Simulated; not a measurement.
# Be_Ga in GaN (F-43m), charge −1

One charge state (−1) of a substitutional impurity in GaN (F-43m), run in a cell of 54 host atoms with 1 Ga taken out and 1 Be put in.

Method: plane-wave PAW DFT, r2SCAN; relaxation of all atoms of a supercell at fixed charge in a uniform background; PAW set soft_1.

### 1. The structure

The cell holds 54 atoms: 26 Ga, 27 N and 1 Be. Its edges and angles: a = 9.542 Å, b = 9.542 Å, c = 9.542 Å, α = 60.0°, β = 60.0°, γ = 60.0°. It derives from GaN (space group F-43m). Nearest the centre at fractional (0.333, 0.667, 0.667): Be35 at 0.00 Å, N30 at 1.95 Å, N18 at 1.95 Å, N34 at 1.95 Å, N36 at 1.95 Å, Ga33 at 3.18 Å, Ga17 at 3.18 Å, Ga29 at 3.18 Å. The cell carries charge −1.

As a file:

```xyz
54
Lattice="0.0000 6.7473 6.7473 6.7473 0.0000 6.7473 6.7473 6.7473 0.0000" Properties=species:S:1:pos:R:3 pbc="T T T"
Ga    0.0000    0.0000    0.0000
N     1.1245    1.1245    1.1245
Ga    2.2491    2.2491    0.0000
N     3.3736    3.3736    1.1245
Ga    4.4982    4.4982    0.0000
N     5.6227    5.6227    1.1245
Ga    2.2491    0.0000    2.2491
N     3.3736    1.1245    3.3736
Ga    4.4982    2.2491    2.2491
N     5.6227    3.3736    3.3736
Ga    6.7473    4.4982    2.2491
N     7.8718    5.6227    3.3736
Ga    4.4982    0.0000    4.4982
N     5.6227    1.1245    5.6227
Ga    6.7473    2.2491    4.4982
N     7.8718    3.3736    5.6227
Ga    8.9964    4.4982    4.4982
N    10.1209    5.6227    5.6227
Ga    0.0000    2.2491    2.2491
N     1.1245    3.3736    3.3736
Ga    2.2491    4.4982    2.2491
N     3.3736    5.6227    3.3736
Ga    4.4982    6.7473    2.2491
N     5.6227    7.8718    3.3736
Ga    2.2491    2.2491    4.4982
N     3.3736    3.3736    5.6227
Ga    4.4982    4.4982    4.4982
N     5.6227    5.6227    5.6227
Ga    6.7473    6.7473    4.4982
N     7.8718    7.8718    5.6227
Ga    4.4982    2.2491    6.7473
N     5.6227    3.3736    7.8718
Ga    6.7473    4.4982    6.7473
N     7.8718    5.6227    7.8718
Be    8.9964    6.7473    6.7473
N    10.1209    7.8718    7.8718
Ga    0.0000    4.4982    4.4982
N     1.1245    5.6227    5.6227
Ga    2.2491    6.7473    4.4982
N     3.3736    7.8718    5.6227
Ga    4.4982    8.9964    4.4982
N     5.6227   10.1209    5.6227
Ga    2.2491    4.4982    6.7473
N     3.3736    5.6227    7.8718
Ga    4.4982    6.7473    6.7473
N     5.6227    7.8718    7.8718
Ga    6.7473    8.9964    6.7473
N     7.8718   10.1209    7.8718
Ga    4.4982    4.4982    8.9964
N     5.6227    5.6227   10.1209
Ga    6.7473    6.7473    8.9964
N     7.8718    7.8718   10.1209
Ga    8.9964    8.9964    8.9964
N    10.1209   10.1209   10.1209
```

Known beforehand: the electronic dielectric constant, 6.00, and the static one, 10.56, computed on the host (DFPT, PBEsol, on the r2SCAN cell), and a cell off the functional's own equilibrium shifts the ionic part.

The cell's shortest repeat is 9.5 Å.

### 2. Relaxation, r2SCAN

Random displacements of about 0.05 Å break the site symmetry at the start, so that the relaxation can reach a distorted minimum if there is one. Forces are taken on a 2×2×2 shifted mesh. The cell holds 1 electron more than the neutral one, with a uniform background that keeps it neutral on the whole.

The input, qm1.relax/input.yaml:

```yaml
crystal:
  lattice:
    - [0.0, 2.24909694, 2.24909694]
    - [2.24909694, 0.0, 2.24909694]
    - [2.24909694, 2.24909694, 0.0]
  atoms:
    - { symbol: Ga, position: [0.0, 0.0, 0.0] }
    - { symbol: "N", position: [0.25, 0.25, 0.25] }
  supercell: [3, 3, 3]
  defects: [{ substitution: { at: 34, symbol: Be } }]
total_charge: -1
basis:
  ecutwfc: 500
  xc_grid: 2
hamiltonian:
  xc: r2scan
  pseudopotentials: { kind: paw, paw: { folder: soft_1 } }
kpoints:
  mp_grid: { grid: [2, 2, 2], shift: [0.5, 0.5, 0.5] }
scf:
  occupations: { method: fixed }
  max_iter: 100
output:
  forces: true
  charged_corrections:
    epsilon: 6.0
    static_epsilon: 10.56
    defect_position: [0.333333, 0.666667, 0.666667]
relax:
  f_tol: 0.02
  max_steps: 60
  random_displacement: { amplitude: 0.05, seed: 3726 }
checkpoint:
  write: "../qm1.relax.run"
  compress: false
  write_wavefunctions: false
  write_every: 100000
```

The run is started by

```bash
> dft run input.yaml --threads 8 --pin off --max-ram 18841MiB --backend cpu --events-out ev --progress --plain --runs-dir out
```

Numbers of over 12 decimals in the logs are rounded to 6 here.

Log:

```text
[... repeated set-up lines and file paths are left out, and long positions are rounded to six places ...]
Engine: dft, aarch64-unknown-linux-gnu
Pseudopotentials: kind: paw
Pseudopotential: Ga, paw, valence charge 13, recommended cutoff 500 eV (meta_gga), soft_1/Ga.paw
Pseudopotential: N, paw, valence charge 5, recommended cutoff 500 eV (meta_gga), soft_1/N.paw
Pseudopotential: Be, paw, valence charge 2, recommended cutoff 500 eV (meta_gga), soft_1/Be.paw
Functional definition: r2SCAN
  parameter k0 = 0.174
  parameter k1 = 0.065
  parameter a1 = 4.9479
  exchange = r2scan_x(k0 = k0, k1 = k1, a1 = a1)
  correlation = r2scan_c
Crystal: 54 atoms, lattice volume = 614.353 Å³
Basis set: ecut = 500 eV, 15593 PW (Γ), exchange–correlation on 144×144×144 points (8 copies of the dense FFT grid, shifted against one another)
Bands: 292, of which v1, the nominal top of the filled ones, is band 238 counted from 1 (237 counted from 0)
Symmetry: 1 space group operations
k-points: 4 of 8 (time reversal used)
Non-local potential: Ga, projectors of the file, l = 0: 2, l = 1: 2, l = 2: 3, l = 3: 1
Non-local potential: N, projectors of the file, l = 0: 2, l = 1: 2, l = 2: 1
Non-local potential: Be, projectors of the file, l = 0: 2, l = 1: 2, l = 2: 1
PAW form: soft (Blöchl's): semilocal exchange-correlation on the pseudo side does not see the compensation charge
PAW frozen core: Ga, regenerated for the run's functional (the file was generated under x = pbe(κ = 0.804, μ = 0.219515), c = pbe(β = 0.066725))
PAW frozen core: N, regenerated for the run's functional (the file was generated under x = pbe(κ = 0.804, μ = 0.219515), c = pbe(β = 0.066725))
PAW frozen core: Be, regenerated for the run's functional (the file was generated under x = pbe(κ = 0.804, μ = 0.219515), c = pbe(β = 0.066725))
PAW one-centre angular grid: Ga, 590 points (default); XC on 160 Gauss nodes
PAW one-centre angular grid: N, 302 points (default); XC on 160 Gauss nodes
PAW one-centre angular grid: Be, 302 points (default); XC on 224 Gauss nodes
Initial density: superposition of atomic densities (chi_scale 0.1, normalization cell, long waves kept (reshape's long-wave potential 0.13 eV rms))
Initial wavefunctions: pseudopotential atomic-orbital guess
Functional: x = r2scan, c = r2scan; τ floored in thin density (d = 2e-4 eV/Å³)
SCF iter   1: F=—  HF=-109063.886561 eV  |F-HF|=—  |Δ(HF+E_count)|=         —  Δρ=1.10e-1  dr2=6.31e1  dr2_τ=7.73e0  ethr=3.10e-3  ⟨swp⟩=4.0  Hψ=3096  notcnv=0  defer=199
preconditioner: auto → Resta (q_TF=auto, 2.615 Å⁻¹)  ε∞=4.4  [insulator: Δε(μ)=3.205 eV  Ē_g=17.654 eV  n_scr=168 (ndim 8)  ℏωp=32.7 eV  f_vac=0.000  ε∞_Penn≈4.4]
SCF iter   2: F=—  HF=-109051.631679 eV  |F-HF|=—  |Δ(HF+E_count)|=    1.23e1  Δρ=4.95e-2  dr2=8.46e0  dr2_τ=9.84e-1  ethr=3.10e-3  ⟨swp⟩=3.0  Hψ=2252  notcnv=0  defer=202
SCF iter   3: F=—  HF=-109052.994922 eV  |F-HF|=—  |Δ(HF+E_count)|=    1.36e0  Δρ=1.76e-2  dr2=1.41e0  dr2_τ=9.64e-2  ethr=1.78e-3  ⟨swp⟩=2.0  Hψ=987  notcnv=0  defer=202
SCF iter   4: F=—  HF=-109052.978699 eV  |F-HF|=—  |Δ(HF+E_count)|=   1.62e-2  Δρ=3.02e-3  dr2=4.71e-2  dr2_τ=3.25e-3  ethr=2.96e-4  ⟨swp⟩=2.0  Hψ=1274  notcnv=0  defer=206
SCF iter   5: F=—  HF=-109053.002878 eV  |F-HF|=—  |Δ(HF+E_count)|=   2.42e-2  Δρ=2.42e-3  dr2=1.88e-2  dr2_τ=7.11e-4  ethr=9.90e-6  ⟨swp⟩=2.0  Hψ=1929  notcnv=0  defer=208
SCF iter   6: F=—  HF=-109052.992802 eV  |F-HF|=—  |Δ(HF+E_count)|=   1.01e-2  Δρ=3.12e-4  dr2=6.82e-4  dr2_τ=3.30e-5  ethr=3.95e-6  ⟨swp⟩=2.0  Hψ=1933  notcnv=0  defer=208
SCF iter   7: F=—  HF=-109052.992917 eV  |F-HF|=—  |Δ(HF+E_count)|=   1.15e-4  Δρ=1.35e-4  dr2=1.08e-4  dr2_τ=1.69e-5  ethr=1.43e-7  ⟨swp⟩=2.0  Hψ=2079  notcnv=0  defer=201
SCF iter   8: F=—  HF=-109052.992921 eV  |F-HF|=—  |Δ(HF+E_count)|=   3.92e-6  Δρ=4.76e-5  dr2=1.21e-5  dr2_τ=1.03e-6  ethr=2.26e-8  ⟨swp⟩=2.0  Hψ=1913  notcnv=0  defer=201
SCF iter   9: F=-109052.992926 eV  HF=-109052.992926 eV  |F-HF|=6.57e-7  |Δ(HF+E_count)|=   5.19e-6  Δρ=1.72e-5  dr2=1.82e-6  dr2_τ=1.30e-7  ethr=2.10e-9  ⟨swp⟩=3.8  Hψ=3105  notcnv=0
SCF 1 converged in 9 iterations: F = -109052.992926 eV  dr2 = 1.82e-6
  greatest PAW one-centre occupation: 0.994 electrons in one spin orbital (limit 2), on the Ga atom at site 16 (counted from 0), in its partial waves of l = 2
relax step   1: F+E_penalty+E_count = -109052.99292567 eV  Δ(F+E_penalty+E_count) = +0.000e0 eV  max|allowed force component| = 1.958e0 eV/Å  Δτ_max = 0.0000 Å  (9 SCF iters, dr2 threshold 1.00e-5 eV, accepted)
[... the SCF cycles and remarks between the steps are left out from here to the last step ...]
relax step   2: F+E_penalty+E_count = -109054.40613967 eV  Δ(F+E_penalty+E_count) = -1.413e0 eV  max|allowed force component| = 9.545e-1 eV/Å  Δτ_max = 0.1204 Å  (6 SCF iters, dr2 threshold 1.00e-4 eV, accepted)
relax step   3: F+E_penalty+E_count = -109054.80941220 eV  Δ(F+E_penalty+E_count) = -4.033e-1 eV  max|allowed force component| = 7.323e-2 eV/Å  Δτ_max = 0.0440 Å  (6 SCF iters, dr2 threshold 5.69e-5 eV, accepted)
SCF iter   1: F=—  HF=-109054.810436 eV  |F-HF|=—  |Δ(HF+E_count)|=         —  Δρ=7.39e-4  dr2=1.35e-3  dr2_τ=3.19e-3  ethr=3.54e-6  ⟨swp⟩=4.2  Hψ=2402  notcnv=0  defer=208
SCF iter   2: F=—  HF=-109054.811657 eV  |F-HF|=—  |Δ(HF+E_count)|=   1.22e-3  Δρ=3.83e-4  dr2=3.27e-4  dr2_τ=5.25e-6  ethr=2.83e-7  ⟨swp⟩=2.0  Hψ=2232  notcnv=0  defer=208
SCF iter   3: F=—  HF=-109054.811649 eV  |F-HF|=—  |Δ(HF+E_count)|=   8.15e-6  Δρ=6.38e-5  dr2=2.57e-5  dr2_τ=3.06e-6  ethr=6.87e-8  ⟨swp⟩=2.0  Hψ=1835  notcnv=0  defer=193
SCF iter   4: F=—  HF=-109054.811619 eV  |F-HF|=—  |Δ(HF+E_count)|=   3.02e-5  Δρ=2.68e-5  dr2=3.87e-6  dr2_τ=5.82e-7  ethr=5.39e-9  ⟨swp⟩=2.0  Hψ=1924  notcnv=0  defer=193
SCF iter   5: F=—  HF=-109054.811619 eV  |F-HF|=—  |Δ(HF+E_count)|=   4.22e-8  Δρ=1.11e-5  dr2=8.46e-7  dr2_τ=1.75e-8  ethr=8.14e-10  ⟨swp⟩=2.0  Hψ=1889  notcnv=0  defer=193
SCF iter   6: F=—  HF=-109054.811619 eV  |F-HF|=—  |Δ(HF+E_count)|=   9.02e-8  Δρ=4.29e-6  dr2=1.19e-7  dr2_τ=7.22e-9  ethr=1.78e-10  ⟨swp⟩=2.0  Hψ=1927  notcnv=0  defer=193
SCF iter   7: F=-109054.811619 eV  HF=-109054.811619 eV  |F-HF|=2.44e-9  |Δ(HF+E_count)|=   3.00e-8  Δρ=1.89e-6  dr2=2.01e-8  dr2_τ=8.84e-10  ethr=2.10e-11  ⟨swp⟩=4.0  Hψ=3499  notcnv=0
SCF 4 converged in 7 iterations: F = -109054.811619 eV  dr2 = 2.01e-8
relax step   4: F+E_penalty+E_count = -109054.81161889 eV  Δ(F+E_penalty+E_count) = -2.207e-3 eV  max|allowed force component| = 7.305e-3 eV/Å  Δτ_max = 0.0050 Å  (7 SCF iters, accepted)
NSCF: frozen V_eff on 4 k-points
the band table was solved once a step of the walk had ended and its energy, with any forces and stress, was formed, with the checks that follow a solve (4522 applications of the Hamiltonian). They found nothing against the state; [...]
iter 1 solved again at ethr=4.23e-12 eV; its pass at ethr=3.10e-3 eV (dr2=2.01e-8 eV) is discarded
SCF iter   1: F=—  HF=-109054.811619 eV  |F-HF|=—  |Δ(HF+E_count)|=         —  Δρ=1.89e-6  dr2=2.01e-8  dr2_τ=8.84e-10  ethr=4.23e-12  ⟨swp⟩=1.5  Hψ=3674  notcnv=0
SCF iter   2: F=-109054.811619 eV  HF=-109054.811619 eV  |F-HF|=2.17e-9  |Δ(HF+E_count)|=   4.47e-9  Δρ=1.11e-6  dr2=6.79e-9  dr2_τ=2.03e-10  ethr=4.23e-12  ⟨swp⟩=2.0  Hψ=2136  notcnv=0
SCF 5 converged in 2 iterations: F = -109054.811619 eV  dr2 = 6.79e-9
NSCF: frozen V_eff on 4 k-points
the band table was solved once a step of the walk had ended and its energy, with any forces and stress, was formed, with the checks that follow a solve (3532 applications of the Hamiltonian). They found nothing against the state; [...]
SCF converged after 2 iterations
Free energy (F): -109054.811619 eV
Harris-Foulkes:  -109054.811619 eV  (|F-HF|=2.17e-9)
Internal energy: -109054.811619 eV  (E = F + TS)
E sigma→0 (E₀):  -109054.811619 eV
Fermi energy:    9.176634 eV
--- Per-component energies (eV) ---
  E_band       = -485.050552
  E_kinetic    = 6405.004062
  E_local      = -37735.182749  (includes V_loc(G=0)·N_el)
  E_nonlocal   = -1342.034355
  E_hartree    = 23755.887250
  E_xc         = -3097.370385
  E_vxc        = -3756.352601  (∫ρ·V_xc dr)
  E_paw        = -55864.757081  (= ΣΔE_a)
  E_vpaw       = -11773.558369  (= ΣTr[D̂ρ^β])
  E_aug_tail   = 0.000422  (compensation charges beyond the density's cutoff)
  E_vtau       = 205.298809  (kinetic-family band-sum trace: ∫τ·v_τ [+ j·A + Jᵃ·Aᵃ] dr)
  E_ewald      = -41158.568808
  E_core_change = -17.789976  (= ΣΔE_core)
  E_smearing   = -0.000000  (= −TS)
  E_closure    = 0.000000  (closes the sum)
  E_deformation_potential = -17.819670  (in the stress; not in F)
  Σ components = -109054.811619   (vs F -109054.811619, Δ=0.00e0)
--- Forces (eV/Å), atoms counted from 1 ---
  atom   1  Ga    -0.00034968     0.00034000     0.00035970
  atom   2  N      0.00105319    -0.00032221    -0.00040374
  [... 14 atoms left out ...]
  atom  17  Ga    -0.00012356    -0.00086922    -0.00064609
  atom  18  N      0.00626056    -0.00193103    -0.00201776
  [... 6 atoms left out ...]
  atom  25  Ga    -0.00089985    -0.00066937     0.00058206
  [... 3 atoms left out ...]
  atom  29  Ga    -0.00056114     0.00017842    -0.00129212
  atom  30  N     -0.00223133     0.00663085    -0.00196377
  [... 2 atoms left out ...]
  atom  33  Ga    -0.00059887    -0.00023825     0.00054928
  atom  34  N     -0.00263504    -0.00313362     0.00726488
  atom  35  Be    -0.00305549    -0.00250998    -0.00286243
  atom  36  N      0.00186064     0.00148013     0.00204832
  [... 10 atoms left out ...]
  atom  47  Ga     0.00013685    -0.00040355    -0.00071603
  [... 7 atoms left out ...]
  max |Σ_I F_I| component: 2.27e-3 eV/Å
--- Charged-cell corrections in eV (Makov–Payne, q = -1.000 e, ε = 10.560) ---
  F (periodic)     = -109054.811619  (uncorrected; the corrections below are reported, never added to it)
  E_corr1          = +0.231646  (monopole, q²α_M/2εL)
  F Makov-Payne    = -109054.579973  (F + E_corr1; no measured alignment; for a localised charge, not one spread in a band: unchecked)
  no potential alignment in this run, which stands beside a crystal: run the host's input off dft write-host-input, and read the two finished runs by dft place-levels (neither reads a slab, a wire or a sheet, whose cell leaves a vacuum)
--- Band table (eV) ---
  k-point 0: bands = ["-7.4555", "-6.9895", "-6.8163", "-6.8129", [... 284 left out ...] "18.5874", "18.7451", "19.3969", "19.8290"]
  k-point 1: bands = ["-7.2797", "-7.1098", "-6.9752", "-6.8758", [... 284 left out ...] "18.2859", "18.8360", "19.0101", "19.1342"]
  [... further k-points left out ...]
--- Relaxed structure (4 steps of the walk, 4 accepted, 0 SCFs on fresh bases) ---
  F+E_penalty+E_count = -109054.81161889 eV   max|allowed force component| = 7.305e-3 eV/Å
  atoms:
    - { symbol: Ga, position: [0.001042, -0.000387, -0.000816] }
    - { symbol: N, position: [0.083881, 0.083366, 0.082942] }
    [... 14 atoms left out ...]
    - { symbol: Ga, position: [0.004779, 0.667532, 0.667107] }
    - { symbol: N, position: [0.098161, 0.745297, 0.744859] }
    [... 6 atoms left out ...]
    - { symbol: Ga, position: [0.334846, 0.337440, -0.006244] }
    [... 3 atoms left out ...]
    - { symbol: Ga, position: [0.334876, 0.337435, 0.667103] }
    - { symbol: N, position: [0.412622, 0.430827, 0.744864] }
    [... 2 atoms left out ...]
    - { symbol: Ga, position: [0.334866, 0.667533, 0.337012] }
    - { symbol: N, position: [0.412624, 0.745290, 0.430406] }
    - { symbol: Be, position: [0.334023, 0.666676, 0.666223] }
    - { symbol: N, position: [0.412621, 0.745276, 0.744858] }
    [... 10 atoms left out ...]
    - { symbol: Ga, position: [0.661509, 0.337438, 0.667097] }
    [... 7 atoms left out ...]
```

Run time: 1.7 min. Hardware: 8 threads of Arm Neoverse V2, shared host; peak memory 4.7 GiB.

The steps of the relaxation:

```csv
step,energy less that of the first step (eV),largest force component (eV/Å)
1,0.0000,1.9580
2,-1.4132,0.9545
3,-1.8165,0.0732
4,-1.8187,0.0073
```

The atoms that moved most (Å, from the sites as typed, ahead of the random displacement, the mean shift of all atoms taken out):

```csv
atom,dx,dy,dz,length
N34,0.064,0.064,-0.064,0.110
N18,-0.064,0.064,0.064,0.110
N30,0.064,-0.064,0.064,0.110
N36,-0.064,-0.064,-0.064,0.110
Ga17,0.012,0.034,0.034,0.049
Ga29,0.033,0.012,0.034,0.049
Ga33,0.034,0.034,0.012,0.049
Ga23,-0.034,0.012,-0.034,0.049
```

The largest force component ends at 0.0073 eV/Å, within the tolerance of 0.02 eV/Å. The energy fell by 1.82 eV, counted from the randomly displaced start.

Neighbours of Be35 at the end:

```csv
atom,distance (Å)
N34,1.837
N36,1.837
N30,1.838
N18,1.838
Ga51,3.133
Ga53,3.133
Ga23,3.133
Ga33,3.133
Ga21,3.133
Ga47,3.133
Ga31,3.133
Ga17,3.133
Ga29,3.133
Ga5,3.134
Ga25,3.134
Ga13,3.134
```

### 3. Outcome

```json
{
 "charge": "−1",
 "total moment": "none, the run has no spin polarisation",
 "energy gained in the first finished relaxation of this state as set up": "1.82 eV, from the randomly displaced start",
 "largest displacement from the ideal sites": "0.11 Å",
 "neighbours of Be35": "N 1.84, N 1.84, N 1.84, N 1.84, Ga 3.13, Ga 3.13, Ga 3.13, Ga 3.13, Ga 3.13, Ga 3.13, Ga 3.13, Ga 3.13, Ga 3.13, Ga 3.13 Å",
 "move of Be35 off its site": "0.00 Å"
}
```

In words: At charge −1 the cell relaxes by 1.82 eV from its start (a figure that depends in part on that start) in its first finished relaxation; after the last one (r2SCAN) atoms stand up to 0.11 Å from the ideal sites. The energy fell by 1.819 eV from the randomly displaced start; against the sites as typed, N34 ends farthest off, by 0.11 Å, once the mean shift is taken out. The character of the states at the filling edge was not obtained, because no run with that analysis finished for this charge. What this leaves open: r2SCAN makes the gap too small and tends to spread out bound carriers.

[Logs are printed without paths, hosts, clocks, repeated set-up lines and the standing remarks that a program may print on its own settings, such as how far it seeks lower states.]

[Hosts, paths, dates, database ids (printed as entryN), source tags and the programs' standing remarks are cut or masked in the printed files.]

[A defect's name tells the site on which it was built; relaxed atoms can leave that site.]

[For some hosts the program warned that the k-mesh of the response run may be too coarse for force constants and the static dielectric constant; such warnings are not shown here.]
